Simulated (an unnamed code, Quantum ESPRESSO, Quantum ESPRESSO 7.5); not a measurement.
**W(100), 3 layers, 2×2 cell, Cl on a top site: simulated STM images**

What would a tunnelling microscope show on W(100), 3 layers, 2×2 cell, Cl on a top site at either bias?

Calculated with Quantum ESPRESSO 7.5; plane-wave DFT, PBE, GBRV ultrasoft pseudopotentials (geometry and cross-check by the unnamed code with PAW datasets; geometry under PBE).

**1. The starting structure**

The cell holds 13 atoms: 12 W and 1 Cl. Cell: a = 6.320 Å, b = 6.320 Å, c = 20.160 Å, α = 90.0°, β = 90.0°, γ = 90.0°. It derives from W. Vacuum lies along c.

This run has no spin polarisation although its electron count is odd. A spin-polarised state was not tried and may lie lower.

**2. Relaxation with the unnamed code**

A relaxation in the unnamed code fixes the structure of this slab for the runs on it.

input.yaml

```yaml
crystal:
  lattice:
    - [6.32, 0.0, 0.0]
    - [0.0, 6.32, 0.0]
    - [0.0, 0.0, 20.16]
  atoms:
    - { symbol: W, position: [0.0, 0.0, 0.3720238095] }
    - { symbol: W, position: [0.0, 0.5, 0.3720238095] }
    - { symbol: W, position: [0.5, 0.0, 0.3720238095] }
    - { symbol: W, position: [0.5, 0.5, 0.3720238095] }
    - { symbol: W, position: [0.25, 0.25, 0.4503968254] }
    - { symbol: W, position: [0.25, 0.75, 0.4503968254] }
    - { symbol: W, position: [0.75, 0.25, 0.4503968254] }
    - { symbol: W, position: [0.75, 0.75, 0.4503968254] }
    - { symbol: W, position: [0.0, 0.0, 0.5287698413] }
    - { symbol: W, position: [0.0, 0.5, 0.5287698413] }
    - { symbol: W, position: [0.5, 0.0, 0.5287698413] }
    - { symbol: W, position: [0.5, 0.5, 0.5287698413] }
    - { symbol: Cl, position: [0.0, 0.0, 0.6597222222] }
kpoints:
  mp_grid: { grid: [4, 4, 1] }
hamiltonian:
  xc: pbe
scf:
  occupations: { method: fermi_dirac, width: 0.05 }
  convergence: { dr2_threshold: 1.0e-08 }
relax:
  f_tol: 0.02
  constraints: [{ sites: [0, 1, 2, 3] }]
output:
  write_potential: true
  write_density: true
  volumetric_format: npy
```

The run is started by

```
> dft run input.yaml --threads 4 --pin off --max-ram 8192MiB --backend cpu --events-out ev --progress --plain --runs-dir out
```

Numbers of over 12 decimals in the logs are rounded to 6 here.

Log:

```text
Engine: dft, aarch64-unknown-linux-gnu
Pseudopotentials: kind: paw
Pseudopotential: W, paw, valence charge 14, recommended cutoff 420 eV (normal), W.paw
Pseudopotential: Cl, paw, valence charge 7, recommended cutoff 420 eV (normal), Cl.paw
Functional definition: PBE
  parameter kappa = 0.804
  parameter beta = 0.066725
  exchange = pbe_x(kappa = kappa, mu = beta*pi^2/3)
  correlation = pbe_c(beta = beta)
Crystal: 13 atoms, lattice volume = 805.239 Å³
Basis set: ecut = 420 eV, 15767 PW (Γ), exchange–correlation on 90×90×270 points (8 copies of the dense FFT grid, shifted against one another)
Bands: 105, of which v1, the nominal top of the filled ones, is band 88 counted from 1 (87 counted from 0)
Symmetry: 8 space group operations
Space group: P4mm (ITA 99), of the structure as read, at distance tolerance 9.3e-5 Å
k-points: 6 of 16
Non-local potential: W, projectors of the file, l = 0: 3, l = 1: 2, l = 2: 2, l = 3: 1
Non-local potential: Cl, projectors of the file, l = 0: 2, l = 1: 2, l = 2: 2
PAW form: soft (Blöchl's): semilocal exchange-correlation on the pseudo side does not see the compensation charge
PAW one-centre angular grid: W, 590 points (default); XC on 64 Gauss nodes
PAW one-centre angular grid: Cl, 110 points (default); XC on 64 Gauss nodes
Initial density: superposition of atomic densities (neutral atoms: chi_scale 0, normalization atom), corrected by the library's trained network
Initial wavefunctions: pseudopotential atomic-orbital guess
Functional: x = pbe(κ = 0.804, μ = 0.219515), c = pbe(β = 0.066725)
SCF iter   1: F=—  HF=-125678.815969 eV  |F-HF|=—  |Δ(HF+E_count)|=         —  Δρ=5.98e-3  dr2=1.54e0  ethr=1.77e-3  ⟨swp⟩=13.0  Hψ=3141  notcnv=0
preconditioner: auto → LDOS  [metal: Δε(μ)=0.061 eV  Ē_g=4.030 eV  σ=0.050 eV  W_gap=0.28  n_scr=120 (ndim 8)  ℏωp=11.6 eV  f_vac=0.606  D(μ)=16.66/eV (n_scr^D=92)  β→1.0]
SCF iter   2: F=—  HF=-125678.688257 eV  |F-HF|=—  |Δ(HF+E_count)|=   1.28e-1  Δρ=3.12e-3  dr2=2.66e-1  ethr=8.83e-4  ⟨swp⟩=3.3  Hψ=1102  notcnv=0  defer=1
SCF iter   3: F=—  HF=-125678.666908 eV  |F-HF|=—  |Δ(HF+E_count)|=   2.13e-2  Δρ=1.01e-3  dr2=4.04e-2  ethr=1.52e-4  ⟨swp⟩=3.2  Hψ=1006  notcnv=0  defer=1
SCF iter   4: F=—  HF=-125678.663435 eV  |F-HF|=—  |Δ(HF+E_count)|=   3.47e-3  Δρ=2.76e-4  dr2=1.67e-3  ethr=2.31e-5  ⟨swp⟩=2.2  Hψ=863  notcnv=0  defer=1
SCF iter   5: F=—  HF=-125678.663395 eV  |F-HF|=—  |Δ(HF+E_count)|=   3.93e-5  Δρ=1.18e-4  dr2=4.19e-4  ethr=9.55e-7  ⟨swp⟩=3.5  Hψ=1381  notcnv=0  defer=1
SCF iter   6: F=—  HF=-125678.663395 eV  |F-HF|=—  |Δ(HF+E_count)|=   5.65e-7  Δρ=3.54e-5  dr2=6.21e-5  ethr=2.40e-7  ⟨swp⟩=2.0  Hψ=862  notcnv=0  defer=1
SCF iter   7: F=—  HF=-125678.663386 eV  |F-HF|=—  |Δ(HF+E_count)|=   8.45e-6  Δρ=1.40e-5  dr2=3.99e-6  ethr=3.55e-8  ⟨swp⟩=2.0  Hψ=867  notcnv=0  defer=1
SCF iter   8: F=—  HF=-125678.663341 eV  |F-HF|=—  |Δ(HF+E_count)|=   4.52e-5  Δρ=5.41e-6  dr2=4.35e-7  ethr=2.28e-9  ⟨swp⟩=2.7  Hψ=976  notcnv=0  defer=1
SCF iter   9: F=—  HF=-125678.663342 eV  |F-HF|=—  |Δ(HF+E_count)|=   3.64e-7  Δρ=2.12e-6  dr2=7.51e-8  ethr=2.49e-10  ⟨swp⟩=2.3  Hψ=1003  notcnv=0  defer=1
SCF iter  10: F=-125678.663342 eV  HF=-125678.663342 eV  |F-HF|=4.50e-9  |Δ(HF+E_count)|=   5.18e-8  Δρ=5.88e-7  dr2=7.86e-9  ethr=5.71e-12  ⟨swp⟩=9.7  Hψ=4907  notcnv=0
SCF 1 converged in 10 iterations: F = -125678.663342 eV  dr2 = 7.86e-9
  greatest PAW one-centre occupation: 1.000 electrons in one spin orbital (limit 2), on the W atom at site 6 (counted from 0), in its partial waves of l = 0
relax step   1: F+E_penalty+E_count = -125678.66334164 eV  Δ(F+E_penalty+E_count) = +0.000e0 eV  max|allowed force component| = 1.973e0 eV/Å  Δτ_max = 0.0000 Å  (10 SCF iters, accepted)
Initial density: handed on by an earlier stage of this run
Initial wavefunctions: those handed on with the density
iter 1 solved again at ethr=2.18e-3 eV; its pass at ethr=3.10e-3 eV (dr2=3.82e0 eV) is discarded
SCF iter   1: F=—  HF=-125679.488207 eV  |F-HF|=—  |Δ(HF+E_count)|=         —  Δρ=1.07e-2  dr2=3.68e0  ethr=2.18e-3  ⟨swp⟩=1.5  Hψ=2286  notcnv=0  defer=1
preconditioner: auto → LDOS  [metal: Δε(μ)=0.031 eV  Ē_g=4.236 eV  σ=0.050 eV  W_gap=0.15  n_scr=120 (ndim 8)  ℏωp=11.6 eV  f_vac=0.619  D(μ)=18.46/eV (n_scr^D=104)  β→1.0]
SCF iter   2: F=—  HF=-125679.377401 eV  |F-HF|=—  |Δ(HF+E_count)|=   1.11e-1  Δρ=5.55e-3  dr2=7.41e-1  ethr=2.11e-3  ⟨swp⟩=3.0  Hψ=1115  notcnv=0  defer=4
SCF iter   3: F=—  HF=-125679.289198 eV  |F-HF|=—  |Δ(HF+E_count)|=   8.82e-2  Δρ=1.93e-3  dr2=1.13e-1  ethr=4.23e-4  ⟨swp⟩=3.2  Hψ=1139  notcnv=0  defer=5
SCF iter   4: F=—  HF=-125679.276944 eV  |F-HF|=—  |Δ(HF+E_count)|=   1.23e-2  Δρ=4.06e-4  dr2=4.87e-3  ethr=6.48e-5  ⟨swp⟩=2.5  Hψ=1059  notcnv=0  defer=5
SCF iter   5: F=—  HF=-125679.276495 eV  |F-HF|=—  |Δ(HF+E_count)|=   4.50e-4  Δρ=1.36e-4  dr2=3.51e-4  ethr=2.78e-6  ⟨swp⟩=2.7  Hψ=1060  notcnv=0  defer=5
SCF iter   6: F=—  HF=-125679.276591 eV  |F-HF|=—  |Δ(HF+E_count)|=   9.69e-5  Δρ=5.45e-5  dr2=6.57e-5  ethr=2.00e-7  ⟨swp⟩=2.0  Hψ=872  notcnv=0  defer=5
SCF iter   7: F=—  HF=-125679.276604 eV  |F-HF|=—  |Δ(HF+E_count)|=   1.30e-5  Δρ=1.76e-5  dr2=6.92e-6  ethr=3.75e-8  ⟨swp⟩=2.0  Hψ=885  notcnv=0  defer=5
SCF iter   8: F=—  HF=-125679.276530 eV  |F-HF|=—  |Δ(HF+E_count)|=   7.40e-5  Δρ=6.67e-6  dr2=8.92e-7  ethr=3.95e-9  ⟨swp⟩=2.0  Hψ=954  notcnv=0  defer=5
SCF iter   9: F=—  HF=-125679.276531 eV  |F-HF|=—  |Δ(HF+E_count)|=   1.58e-7  Δρ=2.68e-6  dr2=1.40e-7  ethr=5.10e-10  ⟨swp⟩=2.5  Hψ=1017  notcnv=0  defer=5
SCF iter  10: F=—  HF=-125679.276531 eV  |F-HF|=—  |Δ(HF+E_count)|=   6.19e-8  Δρ=9.28e-7  dr2=1.57e-8  ethr=8.01e-11  ⟨swp⟩=2.7  Hψ=1031  notcnv=0  defer=5
SCF iter  11: F=-125679.276531 eV  HF=-125679.276531 eV  |F-HF|=1.34e-9  |Δ(HF+E_count)|=   1.39e-8  Δρ=2.97e-7  dr2=2.45e-9  ethr=5.71e-12  ⟨swp⟩=10.8  Hψ=4617  notcnv=0
SCF 2 converged in 11 iterations: F = -125679.276531 eV  dr2 = 2.45e-9
  greatest PAW one-centre occupation: 1.000 electrons in one spin orbital (limit 2), on the W atom at site 0 (counted from 0), in its partial waves of l = 0
relax step   2: F+E_penalty+E_count = -125679.27653064 eV  Δ(F+E_penalty+E_count) = -6.132e-1 eV  max|allowed force component| = 1.402e0 eV/Å  Δτ_max = 0.1940 Å  (11 SCF iters, accepted)
iter 1 solved again at ethr=6.36e-4 eV; its pass at ethr=3.10e-3 eV (dr2=1.11e0 eV) is discarded
SCF iter   1: F=—  HF=-125679.526882 eV  |F-HF|=—  |Δ(HF+E_count)|=         —  Δρ=4.79e-3  dr2=1.06e0  ethr=6.36e-4  ⟨swp⟩=1.8  Hψ=1986  notcnv=0  defer=6
preconditioner: auto → LDOS  [metal: Δε(μ)=0.064 eV  Ē_g=4.263 eV  σ=0.050 eV  W_gap=0.29  n_scr=120 (ndim 8)  ℏωp=11.6 eV  f_vac=0.620  D(μ)=19.83/eV (n_scr^D=120)  β→1.0]
SCF iter   2: F=—  HF=-125679.460358 eV  |F-HF|=—  |Δ(HF+E_count)|=   6.65e-2  Δρ=2.89e-3  dr2=1.16e-1  ethr=6.08e-4  ⟨swp⟩=2.8  Hψ=1105  notcnv=0  defer=6
SCF iter   3: F=—  HF=-125679.431768 eV  |F-HF|=—  |Δ(HF+E_count)|=   2.86e-2  Δρ=1.21e-3  dr2=2.48e-2  ethr=6.63e-5  ⟨swp⟩=3.0  Hψ=1381  notcnv=0  defer=6
SCF iter   4: F=—  HF=-125679.426031 eV  |F-HF|=—  |Δ(HF+E_count)|=   5.74e-3  Δρ=2.66e-4  dr2=1.29e-3  ethr=1.42e-5  ⟨swp⟩=2.7  Hψ=1075  notcnv=0  defer=6
SCF iter   5: F=—  HF=-125679.425918 eV  |F-HF|=—  |Δ(HF+E_count)|=   1.13e-4  Δρ=1.12e-4  dr2=3.50e-4  ethr=7.39e-7  ⟨swp⟩=3.0  Hψ=918  notcnv=0  defer=6
SCF iter   6: F=—  HF=-125679.425911 eV  |F-HF|=—  |Δ(HF+E_count)|=   7.38e-6  Δρ=3.90e-5  dr2=3.86e-5  ethr=2.00e-7  ⟨swp⟩=2.0  Hψ=871  notcnv=0  defer=6
SCF iter   7: F=—  HF=-125679.425918 eV  |F-HF|=—  |Δ(HF+E_count)|=   7.43e-6  Δρ=1.59e-5  dr2=6.31e-6  ethr=2.20e-8  ⟨swp⟩=2.2  Hψ=908  notcnv=0  defer=6
SCF iter   8: F=—  HF=-125679.425845 eV  |F-HF|=—  |Δ(HF+E_count)|=   7.31e-5  Δρ=4.95e-6  dr2=5.26e-7  ethr=3.61e-9  ⟨swp⟩=2.0  Hψ=976  notcnv=0  defer=6
SCF iter   9: F=—  HF=-125679.425845 eV  |F-HF|=—  |Δ(HF+E_count)|=   1.80e-7  Δρ=2.09e-6  dr2=9.24e-8  ethr=3.01e-10  ⟨swp⟩=2.0  Hψ=1066  notcnv=0  defer=6
SCF iter  10: F=—  HF=-125679.425845 eV  |F-HF|=—  |Δ(HF+E_count)|=   5.08e-8  Δρ=6.63e-7  dr2=1.10e-8  ethr=5.28e-11  ⟨swp⟩=2.0  Hψ=854  notcnv=0  defer=6
SCF iter  11: F=-125679.425845 eV  HF=-125679.425845 eV  |F-HF|=1.46e-10  |Δ(HF+E_count)|=   1.02e-8  Δρ=2.63e-7  dr2=1.40e-9  ethr=5.71e-12  ⟨swp⟩=10.5  Hψ=4488  notcnv=0
SCF 3 converged in 11 iterations: F = -125679.425845 eV  dr2 = 1.40e-9
relax step   3: F+E_penalty+E_count = -125679.42584530 eV  Δ(F+E_penalty+E_count) = -1.493e-1 eV  max|allowed force component| = 8.449e-1 eV/Å  Δτ_max = 0.1949 Å  (11 SCF iters, accepted)
[...]
relax step   4: F+E_penalty+E_count = -125679.46568985 eV  Δ(F+E_penalty+E_count) = -3.984e-2 eV  max|allowed force component| = 6.935e-2 eV/Å  Δτ_max = 0.0687 Å  (10 SCF iters, accepted)
SCF iter   1: F=—  HF=-125679.467980 eV  |F-HF|=—  |Δ(HF+E_count)|=         —  Δρ=7.25e-4  dr2=2.28e-2  ethr=5.55e-5  ⟨swp⟩=2.3  Hψ=1008  notcnv=0  defer=6
preconditioner: auto → LDOS  [metal: Δε(μ)=0.047 eV  Ē_g=4.304 eV  σ=0.050 eV  W_gap=0.22  n_scr=120 (ndim 8)  ℏωp=11.6 eV  f_vac=0.621  D(μ)=21.56/eV (n_scr^D=138)  β→1.0]
SCF iter   2: F=—  HF=-125679.467133 eV  |F-HF|=—  |Δ(HF+E_count)|=   8.47e-4  Δρ=2.22e-4  dr2=1.43e-3  ethr=1.31e-5  ⟨swp⟩=1.5  Hψ=730  notcnv=0  defer=6
SCF iter   3: F=—  HF=-125679.467178 eV  |F-HF|=—  |Δ(HF+E_count)|=   4.53e-5  Δρ=1.82e-4  dr2=1.15e-3  ethr=8.15e-7  ⟨swp⟩=3.0  Hψ=1259  notcnv=0  defer=6
SCF iter   4: F=—  HF=-125679.467016 eV  |F-HF|=—  |Δ(HF+E_count)|=   1.62e-4  Δρ=3.20e-5  dr2=2.45e-5  ethr=6.59e-7  ⟨swp⟩=2.0  Hψ=939  notcnv=0  defer=6
SCF iter   5: F=—  HF=-125679.466917 eV  |F-HF|=—  |Δ(HF+E_count)|=   9.92e-5  Δρ=9.28e-6  dr2=1.08e-6  ethr=1.40e-8  ⟨swp⟩=2.3  Hψ=955  notcnv=0  defer=6
SCF iter   6: F=—  HF=-125679.466854 eV  |F-HF|=—  |Δ(HF+E_count)|=   6.31e-5  Δρ=2.97e-6  dr2=1.95e-7  ethr=6.19e-10  ⟨swp⟩=2.3  Hψ=1076  notcnv=0  defer=6
SCF iter   7: F=—  HF=-125679.466854 eV  |F-HF|=—  |Δ(HF+E_count)|=   1.30e-7  Δρ=1.18e-6  dr2=2.06e-8  ethr=1.12e-10  ⟨swp⟩=2.0  Hψ=871  notcnv=0  defer=6
SCF iter   8: F=-125679.466854 eV  HF=-125679.466854 eV  |F-HF|=2.65e-9  |Δ(HF+E_count)|=   3.18e-8  Δρ=3.46e-7  dr2=1.98e-9  ethr=5.71e-12  ⟨swp⟩=11.2  Hψ=4662  notcnv=0
SCF 5 converged in 8 iterations: F = -125679.466854 eV  dr2 = 1.98e-9
relax step   5: F+E_penalty+E_count = -125679.46685400 eV  Δ(F+E_penalty+E_count) = -1.164e-3 eV  max|allowed force component| = 1.463e-2 eV/Å  Δτ_max = 0.0067 Å  (8 SCF iters, accepted)
NSCF: frozen V_eff on 6 k-points
the band table was solved once a step of the walk had ended and its energy, with any forces and stress, was formed, with the checks that follow a solve (3092 applications of the Hamiltonian). They found nothing against the state; the energy, forces and stress were not computed again (output.eigenvalues in the input reference)
WARN: The output density's exchange-correlation potential varies sharply where the density is thin. Do not read a vacuum level from v_tot or v_xc, or from such a field of the output density. On a cell that repeats whose density bears no net charge and no dipole along the vacuum's axis use v_es (v_loc + v_h of the components); under efield.dipole_correction with no amplitude use v_es + v_field, which holds any externa [...]
SCF converged after 8 iterations
Free energy (F): -125679.466854 eV
Harris-Foulkes:  -125679.466854 eV  (|F-HF|=2.65e-9)
Internal energy: -125679.290850 eV  (E = F + TS)
E sigma→0 (E₀):  -125679.378852 eV
Entropy (-TS):   -0.176004 eV (-13.539 meV/atom)
Fermi energy:    2.462293 eV
--- Per-component energies (eV) ---
  E_band       = -4356.382250
  E_kinetic    = 5526.622279
  E_local      = -140482.443951  (includes V_loc(G=0)·N_el)
  E_nonlocal   = 57.334836
  E_hartree    = 67497.151461
  E_xc         = -3284.410736
  E_vxc        = -2953.222366  (∫ρ·V_xc dr)
  E_paw        = -103412.022003  (= ΣΔE_a)
  E_vpaw       = -1498.974750  (= ΣTr[D̂ρ^β])
  E_aug_tail   = -0.000589  (compensation charges beyond the density's cutoff)
  E_ewald      = 48418.477853
  E_smearing   = -0.176004  (= −TS)
  E_closure    = 0.000000  (closes the sum)
  Σ components = -125679.466854   (vs F -125679.466854, Δ=0.00e0)
--- Forces (eV/Å), atoms counted from 1 ---
  atom   1  W      0.00000000     0.00000000     0.00130914
  atom   2  W      0.00000000     0.00000000     0.00798160
  atom   3  W     -0.00000000    -0.00000000     0.00798160
  atom   4  W     -0.00000000     0.00000000    -0.01530394
  atom   5  W      0.01189488     0.01189488     0.00287108
  atom   6  W      0.01189488    -0.01189488     0.00287108
  atom   7  W     -0.01189488     0.01189488     0.00287108
  atom   8  W     -0.01189488    -0.01189488     0.00287108
  atom   9  W      0.00000000     0.00000000     0.01463414
  atom  10  W     -0.00000000     0.00000000    -0.00370576
  atom  11  W     -0.00000000     0.00000000    -0.00370576
  atom  12  W     -0.00000000    -0.00000000    -0.00657677
  atom  13  Cl    -0.00000000     0.00000000    -0.01412520
  max |Σ_I F_I| component: 2.66e-5 eV/Å
--- Band table (eV; the first three rows and the last of 6) ---
  k-point 0: bands = [... 84 lower, 2.5044, 2.5044, 2.5265, 2.5543, 2.5998, 3.3953, 3.3953, 3.5024, ... 13 higher]
  k-point 1: bands = [... 84 lower, 2.5378, 2.6274, 2.7290, 2.8178, 2.8785, 2.9190, 3.0133, 3.0634, ... 13 higher]
  k-point 2: bands = [... 84 lower, 2.2355, 2.2534, 2.3608, 2.5365, 2.6445, 2.8533, 2.8981, 3.0869, ... 13 higher]
  k-point 5: bands = [... 84 lower, 2.0365, 2.0704, 2.0704, 2.0836, 2.1585, 2.2689, 2.3330, 2.3330, ... 13 higher]
--- Relaxed structure (5 steps of the walk, 5 accepted, 0 SCFs on fresh bases) ---
  F+E_penalty+E_count = -125679.46685400 eV   max|allowed force component| = 1.463e-2 eV/Å
  atoms:
    - { symbol: W, position: [0.0, 0.0, 0.3720238095] }
    - { symbol: W, position: [0.0, 0.500000, 0.3720238095] }
    - { symbol: W, position: [0.500000, 0.0, 0.3720238095] }
    - { symbol: W, position: [0.500000, 0.500000, 0.3720238095] }
    - { symbol: W, position: [0.249156, 0.249156, 0.446158] }
    - { symbol: W, position: [0.249156, 0.750844, 0.446158] }
    - { symbol: W, position: [0.750844, 0.249156, 0.446158] }
    - { symbol: W, position: [0.750844, 0.750844, 0.446158] }
    - { symbol: W, position: [-2.5645332807996223e-18, 0, 0.524632] }
    - { symbol: W, position: [-6.237388044122033e-18, 0.500000, 0.518706] }
    - { symbol: W, position: [0.500000, 0, 0.518706] }
    - { symbol: W, position: [0.500000, 0.500000, 0.518890] }
    - { symbol: Cl, position: [-1.2442714152971916e-17, 0, 0.639645] }
```

Elapsed: 58 s, on 4 threads of Arm Neoverse V2, shared host; peak memory 1.8 GiB.

Relaxation path:

| step | energy less that of the first step (eV) | largest force component (eV/Å) |
| --- | --- | --- |
| 1 | 0.0000 | 1.9731 |
| 2 | -0.6132 | 1.4019 |
| 3 | -0.7625 | 0.8449 |
| 4 | -0.8023 | 0.0693 |
| 5 | -0.8035 | 0.0146 |

The atoms that moved most (Å):

| atom | dx | dy | dz | length |
| --- | --- | --- | --- | --- |
| Cl13 | 0.000 | 0.000 | -0.405 | 0.405 |
| W10 | 0.000 | 0.000 | -0.203 | 0.203 |
| W11 | 0.000 | 0.000 | -0.203 | 0.203 |
| W12 | 0.000 | 0.000 | -0.199 | 0.199 |
| W5 | -0.005 | -0.005 | -0.085 | 0.086 |
| W6 | -0.005 | 0.005 | -0.085 | 0.086 |
| W7 | 0.005 | -0.005 | -0.085 | 0.086 |
| W8 | 0.005 | 0.005 | -0.085 | 0.086 |

The relaxation lowers the energy by 62 meV an atom. Held were the atoms numbered 1, 2, 3 and 4; the forces quoted are those on the free ones.

Numbers from this step:

- free energy: -125679.4669 eV
- energy at zero smearing: -125679.3789 eV
- smearing term TS: 0.1760 eV
- Fermi energy: 2.462 eV
- symmetry operations: 8

[end of part 1 of 5]

[Logs are printed without paths, hosts, clocks, repeated set-up lines and the standing remarks that a program may print on its own settings, such as how far it seeks lower states.]

[Hosts, paths, dates, database ids (printed as entryN), source tags and the programs' standing remarks are cut or masked in the printed files.]

[Maps of the electrostatic potential energy from the unnamed code leave out the sawtooth potential of an applied field or a dipole correction, so their vacuum need not be flat; planar profiles and work functions include it.]
